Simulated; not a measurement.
# Simulated STM of W(110)-(2x2)-La, shortbridge site, part 2 of 3

Wanted: filled- and empty-state images of W(110)-(2x2)-La, shortbridge site.

Plane-wave DFT, PBE-D3(BJ), built-in PAW (the session's first sound run).

So far, work function, upper face (eV): step 2 (relaxing the slab) 2.36.

## (3) Images and spectra

This step: plane-wave DFT, PBE-D3(BJ), built-in PAW; Tersoff-Hamann images.

In the Tersoff-Hamann model the current follows the density of the states between the Fermi level and the bias, at the tip's place. That density is a faint tail, so the mesh is dense, empty bands are added and converged tightly, and narrow windows give the spectrum.

The input, input.yaml:

```yaml
crystal:
  lattice:
    - [5.4732805519, 0.0, 0.0]
    - [1.8244268506, 5.1602583915, 0.0]
    - [0.0, 0.0, 27.2088599835]
  atoms:
    - { symbol: W, position: [0.0, 0.0, 0.3123982411] }
    - { symbol: W, position: [0.0, 0.5, 0.3123982411] }
    - { symbol: W, position: [0.5, 0.0, 0.3123982411] }
    - { symbol: W, position: [0.5, 0.5, 0.3123982411] }
    - { symbol: W, position: [0.25, 0.25, 0.3945206611] }
    - { symbol: W, position: [0.25, 0.75, 0.3945206611] }
    - { symbol: W, position: [0.75, 0.25, 0.3945206611] }
    - { symbol: W, position: [0.75, 0.75, 0.3945206611] }
    - { symbol: W, position: [0.0016039607, -0.0024109837, 0.476742713] }
    - { symbol: W, position: [-0.0016039607, 0.5024109837, 0.476742713] }
    - { symbol: W, position: [0.5011333963, -0.002592798, 0.4768911249] }
    - { symbol: W, position: [0.4988666037, 0.502592798, 0.4768911249] }
    - { symbol: W, position: [0.2558136795, 0.240397522, 0.5562968337] }
    - { symbol: W, position: [0.2497757764, 0.745657454, 0.5596693964] }
    - { symbol: W, position: [0.7441863205, 0.259602478, 0.5562968337] }
    - { symbol: W, position: [0.7502242236, 0.754342546, 0.5596693964] }
    - { symbol: La, position: [0.0, 0.25, 0.6474502593] }
kpoints:
  mp_grid: { grid: [12, 12, 1] }
hamiltonian:
  xc: pbe
  dispersion: d3bj
scf:
  occupations: { method: fermi_dirac, width: 0.05 }
  convergence: { dr2_threshold: 1.0e-09 }
  n_extra_bands: 33
efield:
  axis: 3
  dipole_correction: true
  ramp_position: 0.97
  ramp_width: 0.06
output:
  band_densities:
    - { e_range: [-0.1, 0] }
    - { e_range: [-0.5, 0] }
    - { e_range: [-1.0, 0] }
    - { e_range: [0, 0.1] }
    - { e_range: [0, 0.5] }
    - { e_range: [0, 1.0] }
    - { e_range: [-2.0, -1.8] }
    - { e_range: [-1.8, -1.6] }
    - { e_range: [-1.6, -1.4] }
    - { e_range: [-1.4, -1.2] }
    - { e_range: [-1.2, -1.0] }
    - { e_range: [-1.0, -0.8] }
    - { e_range: [-0.8, -0.6] }
    - { e_range: [-0.6, -0.4] }
    - { e_range: [-0.4, -0.2] }
    - { e_range: [-0.2, 0.0] }
    - { e_range: [0.0, 0.2] }
    - { e_range: [0.2, 0.4] }
    - { e_range: [0.4, 0.6] }
    - { e_range: [0.6, 0.8] }
    - { e_range: [0.8, 1.0] }
    - { e_range: [1.0, 1.2] }
    - { e_range: [1.2, 1.4] }
    - { e_range: [1.4, 1.6] }
    - { e_range: [1.6, 1.8] }
    - { e_range: [1.8, 2.0] }
  band_residual_tolerance: 0.0001
  dos: { projected: true, e_range: [-5, 4] }
  write_potential: true
  write_density: true
  volumetric_format: npy
```

The run is started by

```sh
$ dft run input.yaml --threads 4 --pin off --max-ram 12288MiB --backend cpu --events-out ev --progress --plain --runs-dir out
```

Numbers of over 12 decimals in the logs are rounded to 6 here.

The program printed:

```text
La: projections on atomic orbitals take those of the free atom [Kr 4d10] 4f0 5s2 5p6 5d1 6s2, of charge +0.00 (hamiltonian.pseudopotentials.projection_atoms); the dataset's partial waves leave at most 1.9e-5 of an orbital's norm unspanned inside its sphere
[...]
Crystal: 17 atoms, lattice volume = 768.475 Å³
Basis set: ecut = 420 eV, 15011 PW (Γ)
Bands: 151, of which v1, the nominal top of the filled ones, is band 118 counted from 1 (117 counted from 0)
Symmetry: 2 space group operations
[...]
k-points: 74 of 144
[...]
SCF iter   1: F=—  HF=-172405.707637 eV  |F-HF|=—  |Δ(HF+E_count)|=         —  Δρ=8.58e-3  dr2=5.90e0  ethr=1.77e-3  p=0.483 e·Å  D=1.14e-1 V/Å  ΔV_dip=-3.09 eV  dr2_dipole=1.49e0  V_vac-E_F(+/−)=2.01/5.11 eV  ⟨swp⟩=8.6  Hψ=54271  notcnv=0  defer=120
[...]
SCF iter  13: F=-172405.421176 eV  HF=-172405.421176 eV  |F-HF|=2.91e-11  |Δ(HF+E_count)|=  3.49e-10  Δρ=1.06e-7  dr2=3.11e-10  ethr=1.00e-12  p=0.401 e·Å  D=9.44e-2 V/Å  ΔV_dip=-2.57 eV  dr2_dipole=2.75e-11  V_vac-E_F(+/−)=2.33/4.89 eV  ⟨swp⟩=19.3  Hψ=41330  notcnv=0
SCF 1 converged in 13 iterations: F = -172405.421176 eV  dr2 = 3.11e-10
[...]
NSCF: frozen V_eff on 73 k-points
efield: sawtooth ramp at fractional position 0.9700 (kept from the solve that this one continues, or follows in the run), width 0.0600; the density the first Hamiltonian is built on has a dipole p = 0.401 e·Å; the dipole correction subtracts the counter field D = 9.44e-2 V/Å, which shifts the + side's vacuum level by -2.57 eV against the − side's; the planar-averaged density in the ramp window peaks in size at 1.9e-6 e/Å³
[...]
SCF converged after 13 iterations
Free energy (F): -172405.421176 eV
[...]
Internal energy: -172405.309877 eV  (E = F + TS)
E sigma→0 (E₀):  -172405.365526 eV
Entropy (-TS):   -0.111299 eV (-6.547 meV/atom)
Fermi energy:    5.869940 eV
Dipole field:    D = 0.094384 V/Å  (p = 0.400835 e·Å, saw-weighted, corrected)
Work function:   Φ+ = 2.3251 eV   Φ− = 4.8932 eV
[...]
--- Band table (eV; the first three rows and the last of 74) ---
  k-point 0: bands = [... 114 lower, 6.0834, 6.2293, 6.4928, 6.7306, 6.7522, 6.7905, 6.9720, 7.1236, ... 29 higher]
  k-point 1: bands = [... 114 lower, 6.0319, 6.1760, 6.4307, 6.5737, 6.6961, 6.7962, 6.9832, 7.0827, ... 29 higher]
  k-point 2: bands = [... 114 lower, 5.8949, 6.0075, 6.1197, 6.2630, 6.4884, 6.7313, 6.8464, 7.0101, ... 29 higher]
  k-point 73: bands = [... 114 lower, 5.1092, 5.1245, 5.2923, 5.3006, 5.4282, 5.4794, 5.8447, 5.9021, ... 29 higher]
--- Band densities, each state counted as filled ---
  window                                       electrons  max residual (eV)  cut levels
  e_range: [-0.1, 0]                            1.305556             3.6e-6           0
  e_range: [-0.5, 0]                            6.444444             3.6e-6           0
  e_range: [-1, 0]                             13.069444             3.6e-6           0
  e_range: [0, 0.1]                             1.361111             1.3e-5           0
  e_range: [0, 0.5]                             7.208333             2.9e-5           0
  e_range: [0, 1]                              15.000000             3.5e-5           0
  e_range: [-2, -1.8]                           4.638889             2.4e-6           0
  e_range: [-1.8, -1.6]                         4.319444             2.1e-6           0
  e_range: [-1.6, -1.4]                         4.791667             2.3e-6           0
  e_range: [-1.4, -1.2]                         3.625000             2.4e-6           0
  e_range: [-1.2, -1]                           2.458333             2.3e-6           0
  e_range: [-1, -0.8]                           2.625000             2.4e-6           0
  e_range: [-0.8, -0.6]                         2.750000             2.3e-6           0
  e_range: [-0.6, -0.4]                         2.291667             2.3e-6           0
  e_range: [-0.4, -0.2]                         2.958333             2.4e-6           0
  e_range: [-0.2, 0]                            2.444444             3.6e-6           0
  e_range: [0, 0.2]                             3.069444             2.4e-5           0
  e_range: [0.2, 0.4]                           2.527778             2.8e-5           0
  e_range: [0.4, 0.6]                           3.027778             3.5e-5           0
  e_range: [0.6, 0.8]                           2.833333             3.5e-5           0
  e_range: [0.8, 1]                             3.541667             3.5e-5           0
  e_range: [1, 1.2]                             4.263889             3.3e-5           0
  e_range: [1.2, 1.4]                           5.291667             3.4e-5           0
  e_range: [1.4, 1.6]                          11.763889             3.1e-5           0
  e_range: [1.6, 1.8]                           6.347222             3.5e-5           0
  e_range: [1.8, 2]                             4.694444             1.2e-5           0
```

The job ended after 18 min (4 threads of Arm Neoverse V1, shared host; peak memory 8.5 GiB).

This step gave:

| Item | Value |
| --- | --- |
| energy at zero smearing | -172405.3655 eV |
| work function, upper face | 2.325 eV |
| work function, lower face | 4.893 eV |
| dipole along the normal | 0.4008 e·Å |
| decay constant at -0.1 V | 0.7388 Å⁻¹ |
| decay constant at -0.5 V | 0.7679 Å⁻¹ |
| decay constant at -1 V | 0.7857 Å⁻¹ |
| decay constant at +0.1 V | 0.7076 Å⁻¹ |
| decay constant at +0.5 V | 0.6918 Å⁻¹ |
| decay constant at +1 V | 0.5814 Å⁻¹ |
| step between the vacuum levels | -2.568 eV |

Tip height over the top atom over a1 and a2. Constant current at the density 4.176e-04 e/Å^3, sample bias +0.1 V.

Ten even steps from '0' (1.72 Å) to '9' (3.02 Å):
```
45555554432100122344
33444443321000011223
22233332210000001112
11122211100000001111
11111110000000111111
11111000000011122211
22111000000122333322
33221100001233444443
44432210012344555555
66554322123455667766
77765443233456778887
88877654334566788888
99887765444567789999
99998876544567789999
99999876554556789999
99999877654456788999
99999877654445677889
88888876654334567788
77888776543323445677
66677665543212234556
```
Columns: a1 from 0 to 0.95; rows upwards: a2 from 0 to 0.95.

Tip height over the top atom over a1 and a2. Constant current at the density 5.507e-05 e/Å^3, sample bias +0.1 V.

Values in Å, 12 rows by 16 columns, each cell a mean:
```
3.95 3.97 3.98 3.98 3.96 3.94 3.91 3.88 3.85 3.83 3.82 3.82 3.85 3.87 3.90 3.93
3.85 3.86 3.87 3.87 3.86 3.85 3.83 3.81 3.79 3.78 3.77 3.77 3.78 3.79 3.81 3.83
3.79 3.79 3.79 3.79 3.79 3.78 3.77 3.77 3.76 3.76 3.76 3.76 3.77 3.77 3.78 3.78
3.81 3.80 3.79 3.78 3.76 3.76 3.76 3.76 3.78 3.79 3.81 3.82 3.83 3.83 3.83 3.82
3.90 3.88 3.86 3.83 3.81 3.80 3.80 3.81 3.83 3.86 3.89 3.91 3.93 3.94 3.93 3.92
4.02 3.99 3.96 3.93 3.90 3.87 3.86 3.87 3.90 3.93 3.97 4.00 4.03 4.04 4.05 4.04
4.14 4.12 4.09 4.05 4.01 3.97 3.95 3.95 3.97 4.00 4.04 4.08 4.12 4.14 4.15 4.15
4.22 4.20 4.17 4.14 4.09 4.05 4.01 4.00 4.01 4.03 4.07 4.12 4.16 4.19 4.21 4.22
4.25 4.24 4.22 4.19 4.14 4.10 4.06 4.03 4.02 4.04 4.08 4.12 4.17 4.20 4.23 4.25
4.24 4.23 4.22 4.20 4.16 4.11 4.07 4.03 4.01 4.02 4.04 4.08 4.13 4.17 4.20 4.22
4.18 4.18 4.18 4.16 4.13 4.09 4.05 4.01 3.98 3.97 3.98 4.01 4.05 4.09 4.13 4.16
4.08 4.10 4.10 4.09 4.07 4.04 4.00 3.96 3.92 3.90 3.90 3.92 3.96 3.99 4.03 4.06
```
Columns: a1 from 0 to 0.95; rows upwards: a2 from 0 to 0.95.

Tip height over the top atom over a1 and a2. Constant current at the density 3.175e-04 e/Å^3, sample bias +0.5 V.

Values in Å, 12 rows by 16 columns, each cell a mean:
```
3.98 3.99 3.98 3.96 3.92 3.88 3.83 3.78 3.74 3.72 3.73 3.77 3.82 3.88 3.92 3.96
3.86 3.86 3.85 3.83 3.80 3.76 3.71 3.67 3.64 3.64 3.65 3.68 3.73 3.77 3.81 3.84
3.79 3.78 3.77 3.74 3.70 3.66 3.63 3.60 3.59 3.60 3.62 3.65 3.70 3.73 3.76 3.78
3.82 3.80 3.77 3.74 3.69 3.65 3.62 3.61 3.62 3.65 3.68 3.72 3.76 3.79 3.81 3.82
3.93 3.90 3.87 3.82 3.77 3.72 3.69 3.69 3.71 3.74 3.79 3.84 3.89 3.92 3.94 3.94
4.06 4.04 4.00 3.95 3.88 3.83 3.80 3.79 3.81 3.85 3.91 3.96 4.02 4.05 4.07 4.08
4.20 4.18 4.14 4.09 4.02 3.97 3.92 3.90 3.91 3.96 4.01 4.07 4.13 4.17 4.20 4.21
4.28 4.26 4.23 4.18 4.12 4.06 4.00 3.97 3.97 4.01 4.06 4.12 4.19 4.24 4.27 4.29
4.32 4.31 4.28 4.24 4.17 4.11 4.05 4.01 4.00 4.03 4.07 4.13 4.20 4.25 4.29 4.32
4.31 4.30 4.28 4.24 4.18 4.12 4.06 4.01 3.99 4.00 4.04 4.09 4.16 4.22 4.26 4.29
4.24 4.24 4.23 4.19 4.14 4.08 4.02 3.97 3.93 3.93 3.96 4.01 4.08 4.14 4.18 4.22
4.14 4.14 4.13 4.11 4.06 4.01 3.95 3.90 3.85 3.84 3.86 3.90 3.97 4.02 4.07 4.11
```
Columns: a1 from 0 to 0.95; rows upwards: a2 from 0 to 0.95.

Tip height over the top atom over a1 and a2. Constant current at the density 1.862e-04 e/Å^3, sample bias -1 V.

Values in Å, 12 rows by 16 columns, each cell a mean:
```
3.99 4.00 4.00 3.99 3.96 3.93 3.88 3.83 3.79 3.77 3.77 3.79 3.83 3.88 3.92 3.96
3.88 3.89 3.89 3.88 3.86 3.83 3.79 3.76 3.73 3.71 3.72 3.73 3.76 3.80 3.83 3.86
3.82 3.82 3.81 3.79 3.77 3.75 3.72 3.70 3.69 3.70 3.71 3.73 3.76 3.78 3.80 3.81
3.84 3.83 3.80 3.77 3.74 3.72 3.70 3.70 3.71 3.74 3.77 3.80 3.83 3.84 3.85 3.85
3.94 3.91 3.88 3.83 3.79 3.76 3.74 3.75 3.77 3.81 3.85 3.89 3.93 3.95 3.96 3.96
4.06 4.03 3.99 3.94 3.88 3.84 3.81 3.81 3.84 3.89 3.94 3.99 4.04 4.06 4.08 4.08
4.18 4.15 4.11 4.06 4.00 3.94 3.91 3.89 3.92 3.96 4.02 4.07 4.13 4.16 4.18 4.19
4.25 4.23 4.20 4.15 4.08 4.03 3.98 3.95 3.96 3.99 4.05 4.11 4.17 4.21 4.24 4.26
4.29 4.27 4.25 4.20 4.14 4.08 4.03 3.99 3.97 4.00 4.05 4.11 4.17 4.22 4.26 4.28
4.27 4.27 4.25 4.22 4.16 4.10 4.04 3.99 3.96 3.97 4.01 4.06 4.13 4.18 4.23 4.26
4.21 4.22 4.21 4.18 4.13 4.08 4.02 3.97 3.92 3.92 3.94 3.99 4.05 4.11 4.15 4.19
4.12 4.13 4.13 4.11 4.07 4.02 3.97 3.92 3.87 3.85 3.86 3.89 3.95 4.00 4.05 4.09
```
Columns: a1 from 0 to 0.95; rows upwards: a2 from 0 to 0.95.

Density over a1 and a2. Constant height 4 Å over the top atom, sample bias +1 V.

Values in units of 1e-3 e/Å³, 12 rows by 16 columns, each cell a mean:
```
1.5 1.5 1.5 1.4 1.4 1.3 1.3 1.2 1.2 1.2 1.3 1.3 1.4 1.4 1.5 1.5
1.4 1.4 1.4 1.4 1.3 1.2 1.2 1.2 1.2 1.2 1.2 1.2 1.3 1.4 1.4 1.4
1.4 1.4 1.4 1.3 1.3 1.2 1.2 1.1 1.1 1.1 1.2 1.2 1.3 1.3 1.4 1.4
1.4 1.4 1.4 1.3 1.3 1.2 1.2 1.2 1.1 1.2 1.2 1.2 1.3 1.3 1.4 1.4
1.5 1.5 1.4 1.4 1.3 1.3 1.2 1.2 1.2 1.2 1.2 1.3 1.4 1.4 1.5 1.5
1.6 1.6 1.5 1.5 1.4 1.3 1.3 1.3 1.3 1.3 1.3 1.4 1.4 1.5 1.6 1.6
1.7 1.7 1.7 1.6 1.5 1.4 1.4 1.4 1.3 1.4 1.4 1.5 1.6 1.6 1.7 1.7
1.8 1.8 1.8 1.7 1.6 1.5 1.5 1.4 1.4 1.4 1.5 1.6 1.6 1.7 1.8 1.8
1.9 1.9 1.8 1.7 1.6 1.6 1.5 1.5 1.4 1.5 1.5 1.6 1.7 1.8 1.8 1.9
1.8 1.8 1.8 1.7 1.6 1.6 1.5 1.4 1.4 1.4 1.5 1.6 1.7 1.7 1.8 1.8
1.8 1.8 1.7 1.7 1.6 1.5 1.4 1.4 1.4 1.4 1.4 1.5 1.6 1.7 1.7 1.8
1.7 1.6 1.6 1.6 1.5 1.4 1.4 1.3 1.3 1.3 1.3 1.4 1.5 1.5 1.6 1.6
```
Columns: a1 from 0 to 0.95; rows upwards: a2 from 0 to 0.95.

The local density of states 4 A over the top atom by energy, zero at the Fermi level; values in e/(Å³ eV):

```
energy (eV)  mean over the cell  over La (atom 17)
      -1.90              3.0e-5             6.1e-5
      -1.70              3.0e-5             7.3e-5
      -1.50              5.8e-5             1.2e-4
      -1.30              7.4e-5             1.4e-4
      -1.10              6.7e-5             1.4e-4
      -0.90              1.0e-4             1.8e-4
      -0.70              7.2e-5             1.2e-4
      -0.50              1.9e-4             3.1e-4
      -0.30              2.2e-4             4.0e-4
      -0.10              3.5e-4             5.5e-4
      -0.05              3.2e-4             4.6e-4
       0.05              5.5e-4             8.3e-4
       0.10              7.6e-4            0.00121
       0.30              5.5e-4             9.6e-4
       0.50              8.6e-4            0.00137
       0.70             0.00157            0.00192
       0.90             0.00356            0.00391
       1.10             0.00360            0.00433
       1.30             0.00337            0.00339
       1.50             0.00466            0.00976
       1.70             0.00309            0.00540
       1.90             0.00375            0.00593
```

States from -0.5 to 0 eV. Planar mean of the window's density against height over the top atom:

```
height over the top atom (Å)  planar mean of the window's density (e/Å³)
                        1.50                                     0.00430
                        1.75                                     0.00324
                        2.00                                     0.00239
                        2.25                                     0.00174
                        2.50                                     0.00124
                        2.75                                      8.8e-4
                        3.00                                      6.1e-4
                        3.25                                      4.3e-4
                        3.50                                      2.9e-4
                        3.75                                      2.0e-4
                        4.00                                      1.4e-4
                        4.25                                      9.3e-5
                        4.50                                      6.3e-5
                        4.75                                      4.2e-5
                        5.00                                      2.8e-5
                        5.25                                      1.9e-5
                        5.50                                      1.3e-5
                        5.75                                      8.3e-6
                        6.00                                      5.5e-6
                        6.25                                      3.6e-6
                        6.50                                      2.4e-6
                        6.75                                      1.6e-6
                        7.00                                      1.0e-6
                        7.25                                      6.6e-7
```

Projected DOS per atom over height of the atomic layer and energy from the Fermi level. Layers: W4 W4 W4 W4 La from below.

Ten even steps from '0' (0.1 states/eV) to '9' (26.2 states/eV), each cell a mean:
```
00001
00009
00005
00001
00000
00000
00000
00000
00000
00000
00000
00000
00000
00000
00000
00000
00000
00000
00000
00000
00000
00000
```
Columns: height of the atomic layer (Å) from 8.5 to 17.6; rows upwards: energy from the Fermi level (eV) from -4.97 to 2.1.

Band density in the ca plane at fractional y = 0.240, with atoms of W and La within 0.2 Å of it.

Values in units of 1e-2 Å⁻³, 8 rows by 16 columns, each cell a mean:
```
0.3 0.2 0.4 0.2 0.1 0.2 0.6 0.7 1.4 1.0 0.6 0.1 0.0 0.0 0.0 0.0
0.3 0.3 0.6 0.4 0.2 0.2 1.4 1.6 1.5 0.6 0.5 0.1 0.0 0.0 0.0 0.0
0.3 0.3 0.5 0.3 0.2 0.2 1.4 1.0 0.6 0.2 0.2 0.1 0.0 0.0 0.0 0.0
0.4 0.2 0.3 0.2 0.2 0.2 0.4 0.6 0.2 0.1 0.1 0.0 0.0 0.0 0.0 0.0
0.4 0.2 0.4 0.2 0.2 0.2 0.5 0.7 0.3 0.1 0.1 0.0 0.0 0.0 0.0 0.0
0.3 0.4 0.6 0.3 0.2 0.2 1.8 1.3 0.8 0.3 0.2 0.1 0.0 0.0 0.0 0.0
0.3 0.3 0.6 0.3 0.1 0.2 1.1 1.4 1.7 0.8 0.6 0.1 0.0 0.0 0.0 0.0
0.4 0.2 0.3 0.1 0.1 0.2 0.4 0.5 1.1 1.1 0.5 0.1 0.0 0.0 0.0 0.0
```
Columns run along c (16.0 Å, from fractional 0.31 to 0.90 of the cell), rows up along a (5.5 Å). Atoms in or near the plane, at fractional coordinates: W at (0.39, 0.25), W at (0.39, 0.75), W at (0.56, 0.26), W at (0.56, 0.74), La at (0.65, 0.00).

Band density in the ca plane at fractional y = 0.240, with atoms of W and La within 0.2 Å of it.

Ten steps, logarithmic in the rise over the least value, from '0' (0.00 Å⁻³) to '9' (0.15 Å⁻³), each cell a mean:
```
65434454433344444555577777766543211000000000
65444566544443445687788886777643211000000000
55445666654433346788899875676543211000000000
54445666654433247987898764455432210000000000
55445666644433247987777654333332110000000000
65444566543344335667765543222221110000000000
65433454433344444567655433222211100000000000
65433444433344444567654432222211100000000000
65444555433344335567755433222221100000000000
55445666544443247888766543333322110000000000
55455666654433248987788764444432210000000000
55445666654433347888899875566543211000000000
55444566544333345788789886777543211000000000
65434555433344444566678887776643211000000000
65433444333344444445566667766543211000000000
```
Columns run along c (16.0 Å, from fractional 0.31 to 0.90 of the cell), rows up along a (5.5 Å). Atoms in or near the plane, at fractional coordinates: W at (0.39, 0.25), W at (0.39, 0.75), W at (0.56, 0.26), W at (0.56, 0.74), La at (0.65, 0.00).

Band density in the ca plane at fractional y = 0.240, with atoms of W and La within 0.2 Å of it.

Values in Å⁻³, 8 rows by 16 columns, each cell a mean:
```
0.04 0.02 0.04 0.02 0.02 0.02 0.06 0.08 0.10 0.07 0.04 0.01 0.00 0.00 0.00 0.00
0.03 0.04 0.06 0.04 0.01 0.02 0.13 0.14 0.10 0.04 0.03 0.01 0.00 0.00 0.00 0.00
0.04 0.03 0.05 0.03 0.01 0.02 0.13 0.09 0.04 0.01 0.01 0.00 0.00 0.00 0.00 0.00
0.04 0.02 0.03 0.01 0.02 0.02 0.05 0.08 0.02 0.01 0.00 0.00 0.00 0.00 0.00 0.00
0.04 0.02 0.04 0.02 0.02 0.02 0.06 0.08 0.02 0.01 0.01 0.00 0.00 0.00 0.00 0.00
0.03 0.04 0.06 0.04 0.01 0.02 0.15 0.11 0.05 0.02 0.01 0.00 0.00 0.00 0.00 0.00
0.04 0.03 0.06 0.03 0.01 0.02 0.12 0.13 0.11 0.05 0.04 0.01 0.00 0.00 0.00 0.00
0.04 0.02 0.03 0.01 0.02 0.02 0.03 0.06 0.08 0.07 0.04 0.01 0.00 0.00 0.00 0.00
```
Columns run along c (16.0 Å, from fractional 0.31 to 0.90 of the cell), rows up along a (5.5 Å). Atoms in or near the plane, at fractional coordinates: W at (0.39, 0.25), W at (0.39, 0.75), W at (0.56, 0.26), W at (0.56, 0.74), La at (0.65, 0.00).

By hand: a state at energy E under a flat barrier decays with κ = 0.512 √(barrier in eV) Å⁻¹. For the window at +0.1 V the mean barrier is 2.33 − (+0.05) = 2.28 eV, so κ = 0.77 Å⁻¹ for states at the zone centre; the fit gives 0.71 Å⁻¹. It is smaller, as where the barrier has not reached its full height so near the surface.

Over the biases and setpoints the corrugation runs from 0.42 to 1.4 Å.

[end of part 2 of 3]

[Logs are printed without paths, hosts, clocks, repeated set-up lines and the standing remarks that a program may print on its own settings, such as how far it seeks lower states.]

[Hosts, paths, dates, database ids (printed as entryN), source tags and the programs' standing remarks are cut or masked in the printed files.]
